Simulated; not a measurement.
# From HSE06 to G0W0: TeWS (2H monolayer (Janus))

Aim: the quasiparticle gap of TeWS (2H monolayer (Janus)), starting from HSE06.

Method: HSE06, then G0W0 on it, plane waves, PAW, in the unnamed code.

### Step 1. The starting structure

The cell holds 3 atoms: 1 W, 1 S and 1 Te. Cell: a = 3.317 Å, b = 3.317 Å, c = 30.000 Å, α = 90.0°, β = 90.0°, γ = 120.0°. Vacuum lies along c.

The structure was relaxed with PBEsol. The runs that relaxed it are not among those shown. Spin-orbit coupling is left out unless a step names it. The Coulomb interaction is cut off across the vacuum.

### Step 2. HSE06 levels on the mesh and at the corners of the zone

HSE06 mixes in a quarter of exact exchange at short range. Exchange couples all pairs of k points, which makes a full band path dear, so levels are read on the mesh and at chosen points.

This step: DFT, HSE06, plane waves, PAW; PAW set soft_1.

input.yaml reads:

```yaml
crystal:
  lattice:
    - [3.3167093228, 0.0, 0.0]
    - [-1.6583546614, 2.8723545305, 0.0]
    - [0.0, 0.0, 30.0]
  atoms:
    - { symbol: W, position: [0.3333333333, 0.6666666667, 0.5071411286] }
    - { symbol: S, position: [0.6666666667, 0.3333333333, 0.5563709437] }
    - { symbol: Te, position: [0.6666666667, 0.3333333333, 0.4436290563] }
  periodic: [true, true, false]
kpoints:
  mp_grid: { grid: [6, 6, 1] }
  band_path:
    path:
      - [0.0, 0.0, 0.0]
      - [0.5, 0.0, 0.0]
      - [0.3333333333, 0.3333333333, 0.0]
      - [0.2, 0.2, 0.0]
    npoints: 1
hamiltonian:
  xc: hse06
  pseudopotentials: { kind: paw, paw: { folder: soft_1 } }
scf:
  occupations: { method: fixed }
  n_extra_bands: 5
  convergence: { dr2_threshold: 1.0e-10 }
output:
  eigenvalues: true
```

Run with:

```
dft run input.yaml --threads 4 --pin off --max-ram 17510MiB --backend cpu --events-out ev --progress --plain --runs-dir out
```

Numbers of over 12 decimals in the logs are rounded to 6 here.

The log of the run:

```text
scf.n_extra_bands = 5 over 18 filled bands (N_el = 36.0): the run solves 23 bands
Engine: dft, aarch64-unknown-linux-gnu
Pseudopotentials: kind: paw
Pseudopotential: W, paw, valence charge 14, recommended cutoff 420 eV (normal), soft_1/W.paw
Pseudopotential: S, paw, valence charge 6, recommended cutoff 420 eV (normal), soft_1/S.paw
Pseudopotential: Te, paw, valence charge 16, recommended cutoff 420 eV (normal), soft_1/Te.paw
Functional definition: HSE06
  parameter a = 0.25
  parameter omega = 0.11/bohr
  exchange = pbe_x - a*pbe_x_sr(omega) + a*exact_x_sr(omega)
  correlation = pbe_c
davidson cushion auto → on  (no smearing: the cushion is to keep the highest requested band from converging to the state above it; pin scf.eigensolver.cushion to override)
Crystal: 3 atoms, lattice volume = 285.803 Å³
Basis set: ecut = 420 eV, 5657 PW (Γ)
Bands: 23, of which v1, the nominal top of the filled ones, is band 18 counted from 1 (17 counted from 0)
Symmetry: 6 space group operations
Space group: P3m1 (ITA 156), of the structure as read, at distance tolerance 6.6e-5 Å
k-points: 7 of 36 (time reversal used)
Non-local potential: W, projectors of the file, l = 0: 3, l = 1: 2, l = 2: 2, l = 3: 1
Non-local potential: S, projectors of the file, l = 0: 2, l = 1: 2, l = 2: 1
Non-local potential: Te, projectors of the file, l = 0: 2, l = 1: 2, l = 2: 2, l = 3: 1
PAW form: soft (Blöchl's): semilocal exchange-correlation on the pseudo side does not see the compensation charge
PAW frozen core: W, regenerated for the run's functional, and the local potential with it (the file was generated under x = pbe(κ = 0.804, μ = 0.219515), c = pbe(β = 0.066725))
PAW frozen core: S, regenerated for the run's functional, and the local potential with it (the file was generated under x = pbe(κ = 0.804, μ = 0.219515), c = pbe(β = 0.066725))
PAW frozen core: Te, regenerated for the run's functional, and the local potential with it (the file was generated under x = pbe(κ = 0.804, μ = 0.219515), c = pbe(β = 0.066725))
PAW one-centre angular grid: W, 590 points (default); XC on 64 Gauss nodes
PAW one-centre angular grid: S, 110 points (default); XC on 64 Gauss nodes
PAW one-centre angular grid: Te, 590 points (default); XC on 64 Gauss nodes
Initial density: superposition of atomic densities (neutral atoms: chi_scale 0, normalization atom)
Initial wavefunctions: pseudopotential atomic-orbital guess
Functional: x = pbe(κ = 0.804, μ = 0.219515), c = pbe(β = 0.066725), warm-up for x = pbe(κ = 0.804, μ = 0.219515) + 0.25 (exact − pbe) at short range (hse, ω = 0.207870 Å⁻¹), c = pbe(β = 0.066725); HSE06 as pw.x's `hse` composes it (authors' and Libxc's form: `xc: wpbeh`)
iter 1 solved again at ethr=9.06e-3 eV; its pass at ethr=1.00e-1 eV (dr2=3.26e0 eV) is discarded
SCF iter   1: F=—  HF=-18269.627755 eV  |F-HF|=—  |Δ(HF+E_count)|=         —  Δρ=1.78e-2  dr2=3.41e0  ethr=9.06e-3  ⟨swp⟩=3.9  Hψ=879  notcnv=0
preconditioner: auto → none  [insulator: Δε(μ)=1.443 eV  Ē_g=8.804 eV  n_scr=18 (ndim 8)  ℏωp=9.3 eV  f_vac=0.748]
SCF iter   2: F=—  HF=-18275.182384 eV  |F-HF|=—  |Δ(HF+E_count)|=    5.55e0  Δρ=4.14e-2  dr2=1.64e2  ethr=9.06e-3  ⟨swp⟩=8.0  Hψ=580  notcnv=0  defer=11  recentre
SCF iter   3: F=—  HF=-18269.482044 eV  |F-HF|=—  |Δ(HF+E_count)|=    5.70e0  Δρ=1.48e-2  dr2=2.76e0  ethr=9.06e-3  ⟨swp⟩=6.0  Hψ=493  notcnv=0  defer=1
SCF iter   4: F=—  HF=-18269.277550 eV  |F-HF|=—  |Δ(HF+E_count)|=   2.04e-1  Δρ=1.24e-2  dr2=8.44e-1  ethr=7.66e-3  ⟨swp⟩=2.0  Hψ=357  notcnv=0
iter 5 solved again at ethr=1.88e-4 eV; its pass at ethr=2.34e-3 eV (dr2=6.76e-2 eV) is discarded
SCF iter   5: F=—  HF=-18269.131955 eV  |F-HF|=—  |Δ(HF+E_count)|=   1.46e-1  Δρ=5.26e-3  dr2=6.72e-2  ethr=1.88e-4  ⟨swp⟩=3.4  Hψ=800  notcnv=0
SCF iter   6: F=—  HF=-18269.122998 eV  |F-HF|=—  |Δ(HF+E_count)|=   8.96e-3  Δρ=2.68e-3  dr2=3.44e-2  ethr=1.87e-4  ⟨swp⟩=3.0  Hψ=368  notcnv=0
SCF iter   7: F=—  HF=-18269.119333 eV  |F-HF|=—  |Δ(HF+E_count)|=   3.67e-3  Δρ=6.97e-4  dr2=2.27e-3  ethr=9.55e-5  ⟨swp⟩=3.9  Hψ=387  notcnv=0
SCF iter   8: F=—  HF=-18269.119216 eV  |F-HF|=—  |Δ(HF+E_count)|=   1.17e-4  Δρ=3.88e-4  dr2=1.21e-3  ethr=6.30e-6  ⟨swp⟩=4.0  Hψ=443  notcnv=0
[...]
SCF 1 stopped early in 9 iterations: F = -18269.119053 eV  dr2 = 1.79e-4
  greatest PAW one-centre occupation: 0.999 electrons in one spin orbital (limit 2), on the W atom at site 0 (counted from 0), in its partial waves of l = 0
Initial density: handed on by an earlier stage of this run
Initial wavefunctions: those handed on with the density
Functional: x = pbe(κ = 0.804, μ = 0.219515) + 0.25 (exact − pbe) at short range (hse, ω = 0.207870 Å⁻¹), c = pbe(β = 0.066725); HSE06 as pw.x's `hse` composes it (authors' and Libxc's form: `xc: wpbeh`)
Exchange kernel: α = 0.2500, screened, ω = 0.2079 Å⁻¹, Wigner–Seitz truncation, v(0) = 1045.3297 eV·Å³, q-mesh 6×6×1, nearest image of the exchange supercell L = 19.90 Å, pair-density grid 18×18×128, without the augmentation charges, whose exchange is taken in its separable form by FFT convolution over the k-point mesh (sized by the pseudopotential files, 20×20×216 at the most), smooth part of the exact exchange by density-matrix convolution
Frozen-core exchange: fock
[...]
preconditioner: auto → none  [insulator: Δε(μ)=1.888 eV  Ē_g=9.754 eV  n_scr=18 (ndim 8)  ℏωp=9.3 eV  f_vac=0.754]
[...]
SCF iter  10: F=-18274.992347 eV  HF=-18274.992347 eV  |F-HF|=1.99e-8  |Δ(HF+E_count)|=   1.11e-6  Δρ=4.20e-6  dr2=1.59e-6  ethr=2.72e-8  ⟨swp⟩=4.1  Hψ=402  notcnv=0  defer=3
SCF 2 stopped early in 10 iterations: F = -18274.992347 eV  dr2 = 1.59e-6
  greatest PAW one-centre occupation: 1.000 electrons in one spin orbital (limit 2), on the W atom at site 0 (counted from 0), in its partial waves of l = 0
hybrid outer 1: dexx = +7.323e-3 eV, tail = 2.79e-5 eV
Exchange kernel: α = 0.2500, screened, ω = 0.2079 Å⁻¹, Wigner–Seitz truncation, v(0) = 1045.3297 eV·Å³, q-mesh 6×6×1, nearest image of the exchange supercell L = 19.90 Å, pair-density grid 18×18×128, without the augmentation charges, whose exchange is taken in its separable form by FFT convolution over the k-point mesh (sized by the pseudopotential files, 20×20×216 at the most), smooth part of the exact exchange by density-matrix convolution
Frozen-core exchange: fock
SCF iter   1: F=—  HF=-18274.992378 eV  |F-HF|=—  |Δ(HF+E_count)|=         —  Δρ=2.39e-5  dr2=1.20e-6  ethr=3.87e-7  ⟨swp⟩=4.0  Hψ=382  notcnv=0
preconditioner: auto → none  [insulator: Δε(μ)=1.889 eV  Ē_g=9.728 eV  n_scr=18 (ndim 8)  ℏωp=9.3 eV  f_vac=0.755]
SCF iter   2: F=—  HF=-18274.992378 eV  |F-HF|=—  |Δ(HF+E_count)|=   2.83e-8  Δρ=1.17e-5  dr2=1.88e-7  ethr=2.57e-9  ⟨swp⟩=5.4  Hψ=535  notcnv=0  defer=2
SCF iter   3: F=—  HF=-18274.992378 eV  |F-HF|=—  |Δ(HF+E_count)|=   2.49e-7  Δρ=2.95e-6  dr2=1.73e-7  ethr=4.15e-10  ⟨swp⟩=5.0  Hψ=478  notcnv=0  defer=5
SCF iter   4: F=—  HF=-18274.992378 eV  |F-HF|=—  |Δ(HF+E_count)|=   1.91e-8  Δρ=8.51e-7  dr2=2.70e-8  ethr=4.15e-10  ⟨swp⟩=3.9  Hψ=416  notcnv=0  defer=2
iter 5 solved again at ethr=1.33e-12 eV; its pass at ethr=6.42e-11 eV (dr2=4.79e-10 eV) is discarded
SCF iter   5: F=—  HF=-18274.992378 eV  |F-HF|=—  |Δ(HF+E_count)|=   2.50e-9  Δρ=2.08e-7  dr2=9.20e-10  ethr=1.37e-12 (applied; sched 1.33e-12)  ⟨swp⟩=4.4  Hψ=894  notcnv=0  defer=1
eigensolver tolerance schedule: the retry pair's looser diagonalisation over-reported the residual by 0.19 of it (diagonalisation noise at 0.19 of the residual, at the tolerance the schedule requests for it); recorded, not acted on — ethr = c·dr2/N_el stays at c = 1.0e-1
SCF iter   6: F=—  HF=-18274.992378 eV  |F-HF|=—  |Δ(HF+E_count)|=   4.32e-9  Δρ=3.39e-7  dr2=5.42e-10  ethr=1.65e-12 (applied; sched 1.12e-12)  ⟨swp⟩=6.4  Hψ=607  notcnv=0  defer=4
SCF iter   7: F=—  HF=-18274.992378 eV  |F-HF|=—  |Δ(HF+E_count)|=  8.00e-11  Δρ=1.03e-7  dr2=1.27e-10  ethr=1.22e-12 (applied; sched 1.12e-12)  ⟨swp⟩=3.9  Hψ=437  notcnv=0  defer=2
SCF iter   8: F=-18274.992378 eV  HF=-18274.992378 eV  |F-HF|=1.82e-11  |Δ(HF+E_count)|=  1.82e-11  Δρ=2.95e-8  dr2=3.74e-11  ethr=1.00e-12  ⟨swp⟩=3.3  Hψ=366  notcnv=0
SCF 3 converged in 8 iterations: F = -18274.992378 eV  dr2 = 3.74e-11
hybrid outer 2: dexx = +4.561e-7 eV, tail = 1.50e-8 eV, Δε = 1.28e-3 eV (about 3.93e-5 eV left of the loop's levels)
NSCF: frozen V_eff on 4 k-points
hybrid SCF converged: 2 outer / 18 inner (+9 warm-up), last move |dexx| = 4.56e-7 eV, tail = 1.50e-8 eV
Stability not checked: this state was not tested for a lower state beside it, because the functional holds exact exchange (a hybrid, or Hartree-Fock), whose exchange loop this test does not read (fock_operator; see scf.lower_state_search)
Free energy (F): -18274.992378 eV
Frozen-core exchange: fock
Harris-Foulkes:  -18274.992378 eV  (|F-HF|=1.82e-11)
Internal energy: -18274.992378 eV  (E = F + TS)
E sigma→0 (E₀):  -18274.992378 eV
Fermi energy:    -5.414454 eV
--- Per-component energies (eV) ---
  E_band       = -1091.561747
  E_kinetic    = 699.769179
  E_local      = -75187.982313  (includes V_loc(G=0)·N_el)
  E_nonlocal   = 75.852541
  E_hartree    = 37187.697495
  E_xc         = -383.281652
  E_vxc        = -332.610806  (∫ρ·V_xc dr)
  E_exx        = -97.270148  (= α·E_x^exact, valence–valence)
  E_paw        = -13862.304580  (= ΣΔE_a)
  E_vpaw       = -527.445722  (= ΣTr[D̂ρ^β])
  E_aug_tail   = 0.000234  (compensation charges beyond the density's cutoff)
  E_ewald      = 33295.724253
  E_core_change = -3.197386  (= ΣΔE_core)
  E_smearing   = -0.000000  (= −TS)
  E_closure    = -0.000000  (closes the sum)
  Σ components = -18274.992378   (vs F -18274.992378, Δ=-3.64e-12)
--- Band table (eV; the first three rows and the last of 7) ---
  k-point 0: bands = [... 14 lower, -8.5636, -6.4000, -6.4000, -5.4145, -1.9282, -1.9282, -1.3013, -0.8465, ... 1 higher]
  k-point 1: bands = [... 14 lower, -8.5174, -7.1959, -6.6982, -5.7537, -2.7287, -1.9862, -1.9619, -0.9224, ... 1 higher]
  k-point 2: bands = [... 14 lower, -8.8535, -7.9049, -6.6615, -6.4676, -3.2232, -2.5600, -1.2341, -0.3759, ... 1 higher]
  k-point 6: bands = [... 14 lower, -9.6111, -9.3918, -7.9684, -5.6770, -3.5046, -2.3160, -1.2166, 0.1358, ... 1 higher]
  the weakly bound empty levels are not read free of the cell's end (exact_exchange)
```

Elapsed: 52 s, on 4 threads of Arm Neoverse V2, shared host; peak memory 3.9 GiB.

This step gave:

```
gap                             : 1.851 eV
valence top at                  : Γ
conduction bottom at            : k = (0.200, 0.200, 0.000)
least direct gap                : 2.172 eV
cell height                     : 30.00 Å
thickness between outer atoms   : 3.382 Å
ionisation potential (top face) : 6.172 eV
electron affinity (top face)    : 4.321 eV
exact-exchange fraction         : 0.25
```

The gap is indirect, with the least direct gap 0.32 eV higher.

[end of part 1 of 2]

[Paths, hosts, dates, memory and timing lines, banners, echoed tables and standing remarks are left out of the program output.]

[Logs are printed without paths, hosts, clocks, repeated set-up lines and the standing remarks that a program may print on its own settings, such as how far it seeks lower states.]

[Runs of the session that timed out or met a known fault of the program may be left out.]

[Cells called generated may have been cut or substituted from an entry of the Crystallography Open Database or the Materials Project.]

[Hosts, paths, dates, database ids (printed as entryN), source tags and the programs' standing remarks are cut or masked in the printed files.]
